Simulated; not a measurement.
# CH2 on Nb(110), hollow start, 2x2 cell: photoemission fingerprints, part 3 of 4

What would XPS and UPS show for CH2 on Nb(110), hollow start, 2x2 cell?

DFT, PBE, plane-wave PAW, default files, scalar-relativistic.

So far, work function, upper face (eV): step 2 (the clean face) 4.48; step 3 (relaxation) 3.87.

## (4) Layer-resolved bands, DOS and potential (continued)

A(k,E), middle over k along the path and E. Zero: Fermi level.

Values in eV⁻¹, 12 rows by 16 columns, each cell a mean:
```
0.24 0.12 0.49 0.44 0.81 0.48 0.23 0.23 0.20 0.48 0.39 0.52 0.25 0.27 0.30 0.27
0.59 0.23 0.76 1.52 1.22 0.43 0.25 0.54 0.23 0.93 1.45 0.46 0.36 0.22 0.27 0.58
0.44 1.10 1.24 0.85 1.22 0.43 0.39 0.54 1.20 1.18 0.95 1.53 0.71 0.51 0.73 0.50
0.64 1.21 0.59 0.34 0.56 0.70 0.65 0.76 1.18 0.48 0.37 0.80 0.95 0.77 1.03 0.58
0.99 0.39 0.32 0.34 0.26 0.46 0.42 0.88 0.33 0.35 0.31 0.37 0.94 1.54 1.29 1.08
0.36 0.48 0.29 0.05 0.48 1.13 0.52 0.37 0.51 0.19 0.07 0.47 1.20 1.04 0.88 0.47
0.96 0.69 0.48 0.55 0.46 0.70 1.30 0.95 0.57 0.52 0.55 0.48 0.19 0.07 0.11 0.82
0.08 0.23 0.35 0.36 0.30 0.05 0.11 0.07 0.30 0.34 0.34 0.28 0.02 0.02 0.02 0.07
0.02 0.02 0.29 0.26 0.21 0.02 0.02 0.02 0.05 0.31 0.29 0.13 0.01 0.01 0.01 0.01
0.01 0.01 0.09 0.28 0.02 0.01 0.01 0.01 0.01 0.14 0.24 0.02 0.01 0.01 0.01 0.01
0.01 0.01 0.01 0.02 0.01 0.01 0.01 0.01 0.01 0.01 0.01 0.01 0.01 0.01 0.01 0.01
0.00 0.00 0.01 0.01 0.00 0.00 0.00 0.00 0.00 0.01 0.01 0.00 0.00 0.00 0.00 0.00
```
Columns: k along the path (Å⁻¹) from 0 to 5.89 (not evenly spaced); rows upwards: E (eV) from -7.7 to 1.61.

A(k,E), bottom over k along the path and E. Zero: Fermi level.

Ten even steps from '_' (0.00 eV⁻¹) to '@' (3.76 eV⁻¹), each cell a mean:
```
::::__--__..::====++--::..--....::__::::::==--==--____::--::
__..__..--......++==::..____::__::--......==::....::..::::__
..::..__::--====++++::____..::____--====++..____--==++::....
::::--..--====##%%++::....::::--..--====++::::::==....--::::
__..--**++++++****....::::__::==**++++++**@@++++::::::--::__
__..--##++==----==--::______..++**++==----==**--..--++==..__
..::++==------::..::..::....--++==----------++++--==--::--..
##**--..::::::..__::....--##**::..::::::____--++++++==++++##
..________________::..____..________________::--==++++==::..
..::--::________..====::::..::--::________..::======------::
----::::::______::::==++==--::..::..______--::::..____..::--
--==--..::..__::::..--++++--==::..--____--....__________::--
..__......::--::....__......__......----......______________
______....::......______________............________________
________..__..__________________..____..____________________
________........__________________........__________________
__________....______________________....____________________
____________________________________________________________
____________________________________________________________
____________________________________________________________
____________________________________________________________
____________________________________________________________
```
Columns: k along the path (Å⁻¹) from 0 to 5.89 (not evenly spaced); rows upwards: E (eV) from -7.7 to 1.61.

Peaks of A(k,E) at the labelled points: for each region the eleven nearest the zero at most, each over 6 % of that point's highest, less those above the energy where the solved bands run out; weight and spread sum the levels within three half widths or 0.3 eV, so near peaks share levels. Peaks of the spectral function, the first 40 of 185 rows:

```
point  weight on  E (eV)  A (1/eV)  weight near the peak  rms spread of levels (eV)
(½,0)      total   -2.68     5.764                 1.565                      0.058
(½,0)      total   -2.06     1.794                 0.325                          0
(½,0)      total   -1.58     9.314                 3.375                      0.076
(½,0)      total   -0.58       1.8                 0.422                      0.051
(½,0)      total    -0.1     1.555                 0.813                      0.146
(½,0)      total    0.16     2.915                 1.639                      0.155
(½,0)      total     0.3     3.831                  1.61                      0.126
(½,0)      total    0.52     1.715                 1.355                      0.193
(½,0)      total    0.82     1.213                 0.499                      0.144
(½,0)      total    1.62     4.575                 1.402                      0.066
(½,0)        top   -2.06     0.673                 0.144                          0
(½,0)        top   -1.48     1.591                 0.702                      0.139
(½,0)        top   -1.24     0.931                 0.535                      0.112
(½,0)        top   -0.58     0.705                  0.17                      0.048
(½,0)        top    -0.1     0.823                 0.311                       0.14
(½,0)        top    0.16     0.695                 0.468                      0.184
(½,0)        top     0.3     0.792                 0.334                      0.127
(½,0)        top    0.52      0.37                 0.295                      0.212
(½,0)        top    0.82     0.358                 0.127                      0.142
(½,0)        top     1.6     1.603                 0.454                      0.055
(½,0)     middle   -3.42     2.804                 0.822                      0.084
(½,0)     middle   -2.68     0.817                 0.208                      0.058
(½,0)     middle   -2.06     0.693                 0.136                          0
(½,0)     middle   -1.58     3.241                 1.124                      0.079
(½,0)     middle   -0.58     0.547                 0.128                      0.048
(½,0)     middle    -0.1     0.385                 0.197                      0.148
(½,0)     middle     0.3     1.658                 0.593                      0.105
(½,0)     middle    0.82     0.299                  0.12                      0.143
(½,0)     middle    1.62     0.751                 0.233                      0.069
(½,0)     bottom   -2.68     3.253                 0.863                      0.046
(½,0)     bottom   -2.06     0.427                 0.045                          0
(½,0)     bottom   -1.56     5.069                 1.717                      0.067
(½,0)     bottom   -0.58     0.547                 0.124                      0.056
(½,0)     bottom    0.16     1.312                 0.578                      0.117
(½,0)     bottom     0.3     1.379                 0.683                      0.142
(½,0)     bottom    0.52     0.824                 0.536                      0.198
(½,0)     bottom    0.82     0.555                 0.252                      0.144
(½,0)     bottom    1.62     2.234                 0.715                      0.068
    Γ      total    -1.6     3.964                 1.035                      0.031
    Γ      total   -1.24     4.314                  1.02                      0.033
```

The DOS has structure finer than the step of the table below, so its rows give means over 1 eV, whole bins alone (the curve runs from -30.0 to 1.32 eV). Peaks (eV: height): total -6.9: 7.17, -2.5: 22.6, -1.4: 31.5, -0.5: 27.9; Nb 4d -2.5: 18.9, -1.4: 30.1; Nb 5s -3.3: 4.38, -0.5: 2.89; C 2p -6.9: 3.83, -5.1: 1.97, -3.5: 0.992; Nb 5p* -6.9: 0.161, -2.5: 0.441, 0.1: 1.20, 0.8: 1.01.

* holds the states left over by the projection beside any projected weight of its own. The DOS by E, zero at the Fermi level; means over each step; 7 of 8 lines; values in states/eV/cell:

```
E (eV)   total    Nb 4d    Nb 5s     C 2p   Nb 5p*     H 1s     C 2s
   -29  0.0924   2.3e-4   7.8e-5   4.2e-6        0        0        0
   -28       0        0        0        0        0        0        0
   -27       0        0        0        0        0        0        0
   -26       0        0        0        0        0        0        0
   -25       0        0        0        0        0        0        0
   -24       0        0        0        0        0        0        0
   -23       0        0        0        0        0        0        0
   -22       0        0        0        0        0        0        0
   -21       0        0        0        0        0        0        0
   -20       0        0        0        0        0        0        0
   -19       0        0        0        0        0        0        0
   -18       0        0        0        0        0        0        0
   -17       0        0        0        0        0        0        0
   -16       0        0        0        0        0        0        0
   -15       0        0        0        0        0        0        0
   -14       0        0        0        0        0        0        0
   -13    1.92    0.133   0.0941   0.0528   0.0220    0.598    0.985
   -12  0.0827  0.00576  0.00403  0.00228   9.6e-4   0.0258   0.0425
   -11       0        0        0        0        0        0        0
   -10       0        0        0        0        0        0        0
    -9       0        0        0        0        0        0        0
    -8       0        0        0        0        0        0        0
    -7    2.00    0.179   0.0747     1.07   0.0448    0.633   9.0e-6
    -6   0.224   0.0282    0.125   0.0541  0.00314   0.0125  0.00127
    -5    2.70    0.523     1.03    0.871   0.0651    0.160   0.0538
    -4    4.12     1.43     2.21    0.356    0.103  0.00856   0.0114
    -3    17.4     12.9     3.66    0.490    0.315   0.0164  0.00954
    -2    18.5     16.5     1.37    0.288    0.368   0.0296   0.0212
    -1    26.0     24.0     1.15    0.202    0.569   0.0423   0.0242
     0    21.9     18.4     2.24    0.216    0.978   0.0396   0.0252
```

Sums over each group's atoms; a table of it gives point samples, which can step over narrow peaks. The DOS of the group by E, zero at the Fermi level; 7 of 15 lines; values in states/eV:

```
E (eV)  other layers: Nb 4d  layer 1: Nb 4d  layer 3: Nb 4d  layer 2: Nb 4d  adsorbate: C 2p  other layers: Nb 5s  layer 1: Nb 5s
   -14                    0               0               0               0                0                    0               0
   -13                    0          0.0681               0          7.3e-4           0.0274               2.4e-6          0.0482
   -12                    0               0               0               0                0                    0               0
   -11                    0               0               0               0                0                    0               0
   -10                    0               0               0               0                0                    0               0
    -9                    0               0               0               0                0                    0               0
    -8                    0               0               0               0                0                    0               0
    -7               1.2e-5           0.354          2.4e-4          0.0125             2.20               3.3e-5           0.146
    -6                    0         0.00135               0          3.5e-5          0.00268               6.7e-4         0.00275
    -5              0.00617           0.847         0.00565          0.0534             1.60                0.203           0.352
    -4               0.0992           0.409          0.0961           0.172            0.196                0.547           0.365
    -3                 2.31            2.23            4.37            3.70            0.451                 1.02           0.563
    -2                 2.79            3.20            2.91            3.50            0.255                0.317           0.466
    -1                 6.25            5.96            4.92            5.02            0.190                0.263           0.259
     0                 5.48            5.70            4.32            4.08            0.321                0.758           0.674
     1                 3.43            2.82            2.09            1.71           0.0819                0.539           0.255
```

Simulated valence spectra by photon energy, shown to 13 eV, since a deeper line would dwarf them at some energies; the 100 % can be that line's tail at the edge; this run's widths, added to any smearing of the DOS itself: Gaussian 0.2 eV, Lorentzian 0.05 eV plus 0.08 an eV of depth. The intensity by binding energy, zero at the Fermi level; values in % of the maximum within 13 eV:

```
binding energy (eV)  21.2 eV  40.8 eV  400 eV  1486.7 eV  5414.7 eV
               -1.0     1.27     1.36    1.30       1.42       1.88
               -0.5     2.51     2.64    2.55       2.68       3.22
                0.0     44.5     46.7    44.6       45.1       48.5
                0.5     87.6     88.3    88.7       90.8       97.7
                1.0     86.5     88.7    86.7       86.5       80.2
                1.5     93.9     94.3    93.5       93.5       83.6
                2.0     55.1     57.5    54.9       55.3       57.8
                2.5     62.1     62.8    62.9       65.2       78.4
                3.0     47.3     49.2    47.1       50.0       71.3
                3.5     28.5     33.3    26.8       29.1       52.6
                4.0     9.53     12.2    8.97       10.7       27.8
                4.5     5.49     7.73    4.44       5.56       16.6
                5.0     9.79     15.5    5.12       5.59       14.5
                5.5     5.29     8.25    2.80       3.20       8.66
                6.0     2.77     4.15    1.33       1.55       3.76
                6.5     5.40     8.08    1.38       1.41       2.90
                7.0     8.84     13.3    1.74       1.62       3.05
                7.5     2.65     4.01   0.787      0.896       1.92
                8.0     1.06     1.66   0.520      0.688       1.60
                8.5    0.616     1.03   0.434      0.620       1.50
                9.0    0.423    0.789   0.399      0.593       1.48
                9.5    0.317    0.693   0.391      0.589       1.49
               10.0    0.251    0.684   0.407      0.606       1.55
               10.5    0.206    0.762   0.457      0.648       1.64
               11.0    0.173    0.983   0.570      0.737       1.82
               11.5        -     1.53   0.836      0.936       2.17
               12.0        -     3.07    1.57       1.46       3.05
               12.5        -     6.58    3.21       2.63       4.98
```

Maxima picked by a test of local sharpness, so broad peaks and shoulders can be missing; peaks within 0.45 eV of a curve's cut are left out. Valence peaks, by row:

```
photon energy (eV)  binding energy (eV)  height (% of the maximum within 13 eV)  main shell  its share (%)
              21.2                 6.85                                   9.734        C 2p          57.21
              21.2                 5.05                                    9.96        C 2p          51.63
              21.2                 2.45                                   62.74       Nb 4d          97.42
              21.2                 1.35                                     100       Nb 4d           98.3
              21.2                  0.4                                   88.53       Nb 4d          98.21
              40.8                 12.7                                    7.42        C 2s          64.41
              40.8                 6.85                                   14.62        C 2p          70.83
              40.8                 5.05                                   15.78        C 2p          60.58
              40.8                  2.4                                   63.52       Nb 4d           95.2
              40.8                 1.35                                     100       Nb 4d          96.92
              40.8                 0.35                                   89.49       Nb 4d          96.52
               400                    5                                   5.161       Nb 4d          74.34
               400                 2.45                                   63.52       Nb 4d          97.13
               400                 1.35                                     100       Nb 4d          99.23
               400                  0.4                                   89.75       Nb 4d          97.79
              1487                    5                                   5.624       Nb 4d          61.44
              1487                 2.45                                   65.69       Nb 4d             93
              1487                 1.35                                     100       Nb 4d          98.35
              1487                  0.4                                   91.98       Nb 4d          94.71
              5415                 12.7                                   5.454        C 2s          52.63
              5415                 2.55                                   78.92       Nb 4d          61.72
              5415                 1.35                                   88.94       Nb 4d          90.01
              5415                  0.4                                     100       Nb 4d          71.03
```

From the Fermi level. Planar mean, electrostatic potential against z:

z (Å), planar mean, electrostatic potential (eV) and a bar from the least value:
```
      0.0        4.2 ##############################
      0.5        4.3 ##############################
      1.0        4.4 ##############################
      1.5        4.5 ##############################
      2.0        4.5 ##############################
      2.5        4.5 ##############################
      3.0        4.5 ##############################
      3.5        4.5 ##############################
      4.0        4.5 ##############################
      4.5        4.5 ##############################
      5.0        4.3 ##############################
      5.5        3.8 #############################
      6.0        2.4 ############################
      6.5       -1.6 #######################
      7.0      -13.3 #########
      7.5      -21.5 
      8.0      -12.9 ##########
      8.5       -1.9 #######################
      9.0       -4.2 ####################
      9.5      -17.0 #####
     10.0      -20.3 #
     10.5       -8.4 ###############
     11.0       -1.1 ########################
     11.5       -7.7 ################
     12.0      -19.9 ##
     12.5      -17.6 ####
     13.0       -4.8 ###################
     13.5       -2.7 ######################
     14.0      -14.2 ########
     14.5      -21.4 
     15.0      -12.1 ###########
     15.5       -2.5 ######################
     16.0       -0.2 #########################
     16.5        1.3 ##########################
     17.0        3.1 ############################
     17.5        3.7 #############################
     18.0        3.8 #############################
     18.5        3.9 #############################
     19.0        3.9 #############################
     19.5        3.9 #############################
     20.0        3.9 #############################
     20.5        3.9 #############################
     21.0        3.9 #############################
     21.5        3.9 #############################
     22.0        3.9 #############################
     22.5        3.9 #############################
     23.0        3.9 #############################
     23.5        4.1 #############################
```

The intensity has structure finer than the step of the table below, so its rows give means over 2 eV, whole bins alone (the curve runs from -30.0 to 1.43 eV). Peaks (eV: height): C K -6.9: 99.9, -5.1: 95.8, -3.5: 81.4; C K, E along x -6.9: 285; C K, E along y -3.4: 216; C K, E along z -5.1: 260; Nb L-beta2 -1.3: 99.9.

Shapes are the site's partial DOS without matrix elements, which overweights lines from ligand s bands. The intensity by emission energy less the core level's binding energy, zero at the Fermi level; means over each step; values in % of the unpolarised maximum:

```
emission energy less the core level's binding energy (eV)     C K  C K, E along x  C K, E along y  C K, E along z  Nb L-beta2
                                                      -28  0.0966           0.142          0.0462           0.102       0.260
                                                      -26  0.0988           0.140          0.0493           0.107       0.259
                                                      -24   0.118           0.166          0.0579           0.131       0.291
                                                      -22   0.150           0.210          0.0704           0.170       0.346
                                                      -20   0.200           0.277          0.0878           0.235       0.424
                                                      -18   0.287           0.386           0.113           0.361       0.539
                                                      -16   0.482           0.576           0.151           0.720       0.719
                                                      -14    1.73           0.953           0.213            4.01        1.06
                                                      -12    3.04            1.89           0.322            6.90        1.51
                                                      -10    2.76            5.59           0.546            2.12        2.18
                                                       -8    31.0            87.0            1.15            4.95        4.02
                                                       -6    75.9             120            4.48             103        9.66
                                                       -4    71.5            8.29             118            88.4        35.5
                                                       -2    43.3            4.98            99.3            25.5        87.3
                                                        0    18.5            3.32            36.9            14.3        65.0
```

Measured cost of this study's runs, whether or not they are used above (PBE, cutoff 420 eV), all on 8 threads of Arm Neoverse V2, shared host:

| run | formula | atoms | k-mesh | wall time |
| --- | --- | --- | --- | --- |
| relaxation of atoms and DOS | Nb | 4 | 16×16×1 | 15 s |
| relaxation of atoms | Nb16H2C | 19 | 6×6×1 | 4.2 min |
| SCF, states at listed k-points and DOS | Nb16H2C | 19 | 8×8×1 | 2.7 min |
| SCF and core-level binding energies | Nb16H2C | 19 | 8×8×1 | 5.8 min |

[end of part 3 of 4]

[Logs are printed without paths, hosts, clocks, repeated set-up lines and the standing remarks that a program may print on its own settings, such as how far it seeks lower states.]

[Hosts, paths, dates, database ids (printed as entryN), source tags and the programs' standing remarks are cut or masked in the printed files.]

[Maps of the electrostatic potential energy from the program leave out the sawtooth potential of an applied field or a dipole correction, so their vacuum need not be flat; work functions include it.]
